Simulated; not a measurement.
# I(V) of Ag(111) / 5.0 Å / 3 layers Pt(111) / 4.5 Å / Ag(111), part 2 of 2

Does scattering inside the middle film matter for Ag(111) / 5.0 Å / 3 layers Pt(111) / 4.5 Å / Ag(111)?

unnamed code; plane-wave DFT, PBE, PAW files; density and current solved under bias between two reservoirs (Landauer), atoms on ideal sites; PAW set soft_1.

So far. Step 2 (With a voltage probe of 50 meV): The biased cycles converged, and the potential of a lead differs from one period to the next by at most 46 meV, within some hundredths of an eV as wanted.

## (3) Coherent transport alone

The probe is taken away, which leaves coherent transport: elastic scattering and the film's resonances stay, the loss of phase and energy in the film goes, and states bound in the film are filled by rule, by the side they lie on.

input.yaml

```yaml
crystal:
  lattice:
    - [2.8893797293, 0.0, 0.0]
    - [-1.4446898646, 2.5022762467, 0.0]
    - [0.0, 0.0, 74.8548177663]
  atoms:
    - { symbol: Ag, position: [0.0, 0.0, 0.093514355] }
    - { symbol: Ag, position: [0.3333333333, 0.6666666667, 0.1250309459] }
    - { symbol: Ag, position: [0.6666666667, 0.3333333333, 0.1565475368] }
    - { symbol: Ag, position: [0.0, 0.0, 0.1880641277] }
    - { symbol: Ag, position: [0.3333333333, 0.6666666667, 0.2195807187] }
    - { symbol: Ag, position: [0.6666666667, 0.3333333333, 0.2510973096] }
    - { symbol: Ag, position: [0.0, 0.0, 0.2826139005] }
    - { symbol: Ag, position: [0.3333333333, 0.6666666667, 0.3141304914] }
    - { symbol: Ag, position: [0.6666666667, 0.3333333333, 0.3456470823] }
    - { symbol: Ag, position: [0.0, 0.0, 0.3771636733] }
    - { symbol: Ag, position: [0.3333333333, 0.6666666667, 0.4086802642] }
    - { symbol: Pt, position: [0.6666666667, 0.3333333333, 0.475476232] }
    - { symbol: Pt, position: [0.0, 0.0, 0.5033397984] }
    - { symbol: Pt, position: [0.3333333333, 0.6666666667, 0.5312033648] }
    - { symbol: Ag, position: [0.0, 0.0, 0.5913197358] }
    - { symbol: Ag, position: [0.3333333333, 0.6666666667, 0.6228363267] }
    - { symbol: Ag, position: [0.6666666667, 0.3333333333, 0.6543529177] }
    - { symbol: Ag, position: [0.0, 0.0, 0.6858695086] }
    - { symbol: Ag, position: [0.3333333333, 0.6666666667, 0.7173860995] }
    - { symbol: Ag, position: [0.6666666667, 0.3333333333, 0.7489026904] }
    - { symbol: Ag, position: [0.0, 0.0, 0.7804192813] }
    - { symbol: Ag, position: [0.3333333333, 0.6666666667, 0.8119358723] }
    - { symbol: Ag, position: [0.6666666667, 0.3333333333, 0.8434524632] }
    - { symbol: Ag, position: [0.0, 0.0, 0.8749690541] }
    - { symbol: Ag, position: [0.3333333333, 0.6666666667, 0.906485645] }
kpoints:
  mp_grid: { grid: [8, 8, 1] }
hamiltonian:
  xc: pbe
  pseudopotentials: { kind: paw, paw: { folder: soft_1 } }
scf:
  occupations: { method: fermi_dirac, width: 0.1 }
  max_iter: 80
output:
  current_voltage:
    leads: [[4, 5], [18, 19]]
    bias: [0.5]
    kmesh: [14, 14]
    de: 0.036
    electrode_ends: [10, 14]
  write_potential: true
  write_density: true
  volumetric_format: npy
```

The run is started by

```console
> dft run input.yaml --threads 4 --pin off --max-ram 15360MiB --backend cpu --events-out ev --progress --plain --runs-dir out
```

Numbers of over 12 decimals in the logs are rounded to 6 here.

The log of the run:

```text
[...]
Crystal: 25 atoms, lattice volume = 541.202 Å³
Basis set: ecut = 420 eV, 10559 PW (Γ)
Bands: 284, of which v1, the nominal top of the filled ones, is band 236 counted from 1 (235 counted from 0)
Symmetry: 6 space group operations
[...]
k-points: 10 of 64 (time reversal used)
[...]
SCF iter   1: F=—  HF=-204570.417186 eV  |F-HF|=—  |Δ(HF+E_count)|=         —  Δρ=6.21e-2  dr2=2.60e1  ethr=3.10e-3  ⟨swp⟩=5.7  Hψ=9819  notcnv=0  defer=116
[...]
SCF iter  12: F=-204564.348679 eV  HF=-204564.348679 eV  |F-HF|=5.76e-8  |Δ(HF+E_count)|=   5.77e-8  Δρ=2.71e-6  dr2=7.91e-8  ethr=2.12e-11  ⟨swp⟩=11.8  Hψ=15961  notcnv=0
SCF 1 converged in 12 iterations: F = -204564.348679 eV  dr2 = 7.91e-8
[...]
bias +0 V, iteration  1: dr2 1.02e-1 eV, mean Fermi level 12.8671 eV
bias +0 V, iteration  2: dr2 4.02e-3 eV, mean Fermi level 12.8651 eV
bias +0 V, iteration  3: dr2 5.52e-4 eV, mean Fermi level 12.8692 eV
bias +0 V, iteration  4: dr2 3.16e-5 eV, mean Fermi level 12.8690 eV
bias +0 V, iteration  5: dr2 1.01e-6 eV, mean Fermi level 12.8693 eV
bias +0 V, iteration  6: dr2 1.55e-7 eV, mean Fermi level 12.8695 eV
bias +0 V, iteration  7: dr2 2.37e-8 eV, mean Fermi level 12.8696 eV
bias +0.5 V, iteration  1: dr2 1.14e2 eV, mean Fermi level 12.9685 eV
bias +0.5 V, iteration  2: dr2 1.98e1 eV, mean Fermi level 12.9202 eV
bias +0.5 V, iteration  3: dr2 4.51e-1 eV, mean Fermi level 12.8921 eV
bias +0.5 V, iteration  4: dr2 3.99e-3 eV, mean Fermi level 12.8874 eV
bias +0.5 V, iteration  5: dr2 5.01e-4 eV, mean Fermi level 12.8880 eV
bias +0.5 V, iteration  6: dr2 4.47e-4 eV, mean Fermi level 12.8891 eV
bias +0.5 V, iteration  7: dr2 2.16e-5 eV, mean Fermi level 12.8887 eV
bias +0.5 V, iteration  8: dr2 7.40e-6 eV, mean Fermi level 12.8886 eV
bias +0.5 V, iteration  9: dr2 9.84e-7 eV, mean Fermi level 12.8886 eV
bias +0.5 V, iteration 10: dr2 7.83e-8 eV, mean Fermi level 12.8886 eV
transmission: 110 of 1056 steps passed
transmission: 214 of 1056 steps passed
[...]
transmission: 1056 of 1056 steps passed
[...]
SCF converged after 12 iterations
Free energy (F): -204564.348679 eV
[...]
Internal energy: -204563.905306 eV  (E = F + TS)
E sigma→0 (E₀):  -204564.126993 eV
Entropy (-TS):   -0.443373 eV (-17.735 meV/atom)
Fermi energy:    12.861557 eV
[...]
--- Band table (eV; the first three rows and the last of 10) ---
  k-point 0: bands = [... 232 lower, 9.9377, 9.9625, 10.0460, 10.0460, 10.0636, 10.7182, 10.7384, 11.4246, ... 44 higher]
  k-point 1: bands = [... 232 lower, 10.2566, 10.3132, 10.3871, 10.7682, 10.8765, 10.9245, 11.2501, 11.3975, ... 44 higher]
  k-point 2: bands = [... 232 lower, 10.6051, 11.2714, 11.2948, 11.3238, 11.4199, 11.4423, 12.0727, 12.0931, ... 44 higher]
  k-point 9: bands = [... 232 lower, 15.2090, 15.3433, 15.3433, 15.5342, 15.5342, 15.7723, 15.7724, 16.0361, ... 44 higher]
--- Current–voltage curve ---
[...]
electrodes : end at 30.59 and 44.26 Å
  density    : 300 bands, filled at a thermal energy of 1.000e-1 eV; current at 300 K
[...]
At 0 V the conductance is 3.7254e-6 S, 5.1527e13 S/m².
  At 0.5 V, more electrons lie in bound states, which couple to no lead and are filled by their side, than have moved since 0 V: before a thin film that holds them the field can be low. See output.current_voltage.electrode_ends.
```

Wall time 3.1 min (4 threads of Intel Xeon Platinum 8375C at 2.90GHz (Ice Lake), shared host); peak memory 3.8 GiB; 12 min of CPU time.

This step gave:

* conductance at 0 V: 5.15e13 S/m²
* conductance at 0 V per cell: 0.04808 G₀
* current at 0.5 V: 1.38e-6 A
* voltage drop at 0.5 V: 0.4776 V
* I/V at the lowest positive bias, per cell: 0.03564 G₀

Cell area 7.230 Å². The current through one cell, I by bias:

```
bias (V)  current through one cell, I (μA)
   0.000                                 0
   0.500                              1.38
```

Curves for up to five of the biases; the window between the two Fermi levels is ±V/2. Table of transmission per spin, zone mean by energy, zero at the mean Fermi level; read off at these points:

```
energy (eV)     0 V   0.5 V
     -0.540       -  0.0460
     -0.504       -  0.0411
     -0.468       -  0.0866
     -0.432       -  0.0609
     -0.396       -  0.0402
     -0.360       -  0.0270
     -0.324       -  0.0258
     -0.288  0.0534  0.0492
     -0.252  0.0593  0.0809
     -0.216   0.107  0.0386
     -0.180  0.0299  0.0354
     -0.144  0.0271  0.0208
     -0.108  0.0337  0.0289
     -0.072   0.118  0.0451
     -0.036  0.0578  0.0389
      0.000  0.0289  0.0487
      0.036  0.0547  0.0195
      0.072  0.0212  0.0355
      0.108  0.0337  0.0197
      0.144  0.0688  0.0222
      0.180  0.0566  0.0307
      0.216  0.0270  0.0387
      0.252  0.0186  0.0404
      0.288  0.0414  0.0390
      0.324       -  0.0379
      0.360       -  0.0363
      0.396       -  0.0327
      0.432       -  0.0277
      0.468       -  0.0226
      0.504       -  0.0172
      0.540       -  0.0148
```

The open channels of the leads at 0 V, zone mean by energy, zero at the Fermi level:

```
energy (eV)  channels left  channels right
     -0.288          0.842           0.842
     -0.252          0.842           0.842
     -0.216          0.842           0.842
     -0.180          0.842           0.842
     -0.144          0.842           0.842
     -0.108          0.842           0.842
     -0.072          0.842           0.842
     -0.036          0.842           0.842
      0.000          0.842           0.842
      0.036          0.842           0.842
      0.072          0.811           0.811
      0.108          0.811           0.811
      0.144          0.811           0.811
      0.180          0.811           0.811
      0.216          0.811           0.811
      0.252          0.811           0.811
      0.288          0.811           0.811
```

The Hartree potential energy less that at 0 V, planar mean, 0.5 V by z:

```
z (Å)  Hartree potential energy less that at 0 V, planar mean, 0.5 V (eV)
    0                                                              0.0203
    2                                                               0.113
    4                                                               0.205
    6                                                               0.268
    8                                                               0.268
   10                                                               0.268
   12                                                               0.267
   14                                                               0.265
   16                                                               0.263
   18                                                               0.259
   20                                                               0.256
   22                                                               0.258
   24                                                               0.259
   26                                                               0.259
   28                                                               0.266
   30                                                               0.253
   32                                                               0.201
   34                                                             -0.0647
   36                                                              -0.179
   38                                                              -0.191
   40                                                              -0.177
   42                                                              -0.126
   44                                                              -0.213
   46                                                              -0.218
   48                                                              -0.214
   50                                                              -0.213
   52                                                              -0.218
   54                                                              -0.222
   56                                                              -0.223
   58                                                              -0.223
   60                                                              -0.226
   62                                                              -0.227
   64                                                              -0.228
   66                                                              -0.230
   68                                                              -0.231
   70                                                              -0.199
   72                                                              -0.112
   74                                                             -0.0192
```

The conductance at 0 V is 5.2e13 S/m², 0.72 % over the 5.1e13 S/m² of the last finished run.

## (4) Results

```json
{
  "conductance at 0 V, with the probe": "5.1e13 S/m²",
  "current density at 0.5 V, with the probe": "2.11e13 A/m²",
  "voltage drop at 0.5 V, with the probe": "0.478 V"
}
```

With the voltage probe the junction passes 2.1e13 A/m² at 0.5 V and has a conductance of 5.1e13 S/m² at 0 V. With 0.048 G0 per surface cell the junction is in the tunnelling regime. 95.6 % of the bias falls between the cuts in the two leads at 0.5 V, the rest at the reservoirs. On every other k-point the current with the probe differs by up to 29 % (at 0.5 V), so the mesh isn't converged. On every other k-point the current without the probe differs by up to 30 % (at 0.5 V), so the mesh isn't converged. With the voltage probe the current at 0.5 V is 1.10 times that of coherent transport alone, a difference no larger than the currents' own change on the half mesh. Spin-orbit coupling is left out, which matters for Pt. Pt(111) is stretched by 4.2 % in plane to fit Ag(111), at its own atomic volume.

[Logs are printed without paths, hosts, clocks, repeated set-up lines and the standing remarks that a program may print on its own settings, such as how far it seeks lower states.]

[Hosts, paths, dates, database ids (printed as entryN), source tags and the programs' standing remarks are cut or masked in the printed files.]
